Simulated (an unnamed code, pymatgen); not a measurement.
# From a powder pattern to the unit cell

The list is the powder pattern of one crystalline phase, taken with Cu Kα (mean) X-rays, λ = 1.54184 Å. It contains Zn, Si and Al.

Simulated with pymatgen: kinematic powder X-ray diffraction, neutral independent atoms without anomalous dispersion, Lorentz-polarisation factor of an unpolarised beam without monochromator; isotropic B of 0.35 Å² (Zn), 0.39 Å² (Si) and 0.4 Å² (Al). Listed are lines of intensity 0.5 or more between 5° and 105°.

2θ in degrees (relative intensity): 23.319 (38), 31.448 (0.8), 39.518 (100), 40.980 (73), 47.681 (5.6), 52.551 (1.1), 58.240 (29), 64.647 (4.0), 65.642 (5.4), 70.686 (2.9), 73.662 (27), 74.644 (11), 80.365 (17), 85.084 (1.6), 88.868 (6.7), 93.550 (1.3), 99.170 (2.4), 102.053 (12)

Q: What are the crystal system, the lattice parameters and the possible space groups?

The lines index on hexagonal axes, where 1/d² = 4(h² + hk + k²)/(3a²) + l²/c². Least squares over the listed lines gives 4/(3a²) = 0.068723 and 1/c² = 0.123579 Å⁻².

```
 2θ (°)  1/d² obs  hkl  1/d² calc
 23.319   0.06872  100    0.06872
 31.448   0.12358  001    0.12358
 39.518   0.19230  101    0.19230
 40.980   0.20617  110    0.20617
 47.681   0.27489  200    0.27489
 52.551   0.32974  111    0.32975
 58.240   0.39847  201    0.39847
 64.647   0.48106  210    0.48106
 65.642   0.49432  002    0.49432
 70.686   0.56304  102    0.56304
 73.662   0.60464  211    0.60464
 74.644   0.61851  300    0.61851
 80.365   0.70049  112    0.70049
 85.084   0.76921  202    0.76921
 88.868   0.82468  220    0.82468
 93.550   0.89339  310    0.89340
 99.170   0.97537  212    0.97538
102.053   1.01698  311    1.01698
```

Cell: a = 4.4047 Å, c = 2.8446 Å; volume 47.8 Å³.

In the true structure no condition holds for general hkl: the lattice is primitive. The space group sets no further condition on zones or rows. Absences alone leave P3, P-3, P312, P321, P3m1, P31m, P-31m, P-3m1, P6, P-6, P6/m, P622, P6mm, P-6m2, P-62m and P6/mmm; intensities must choose among them.

The lines alone don't give the cell's content. In the model, 1 formula unit of AlZnSi fills the cell, 15.9 Å³ a site, density 4.19 g/cm³.

The pattern was computed from this structure, AlZnSi, P-6m2 (no. 187):

| site | atom | x | y | z |
| --- | --- | --- | --- | --- |
| 1a | Zn | 0 | 0 | 0 |
| 1d | Si | 1/3 | 2/3 | 1/2 |
| 1f | Al | 2/3 | 1/3 | 1/2 |

A made-up structure: cell and coordinates come from a PBEsol relaxation of a made-up starting structure.

What the underlying runs cost (AlZnSi), all on 4 threads of Intel Xeon Platinum 8259CL at 2.50GHz (Skylake/Cascade Lake), shared host:

| program | run | level | atoms | k-mesh | cutoff | wall time |
| --- | --- | --- | --- | --- | --- | --- |
| pymatgen | X-ray powder pattern | – | – | – | – | 2.1 s |
| unnamed code | cell relaxation | PBEsol | 3 | 9×9×7 | 420 eV | 28 s |

[Logs are printed without paths, hosts, clocks, repeated set-up lines and the standing remarks that a program may print on its own settings, such as how far it seeks lower states.]

[A formula made up here can match a known compound.]
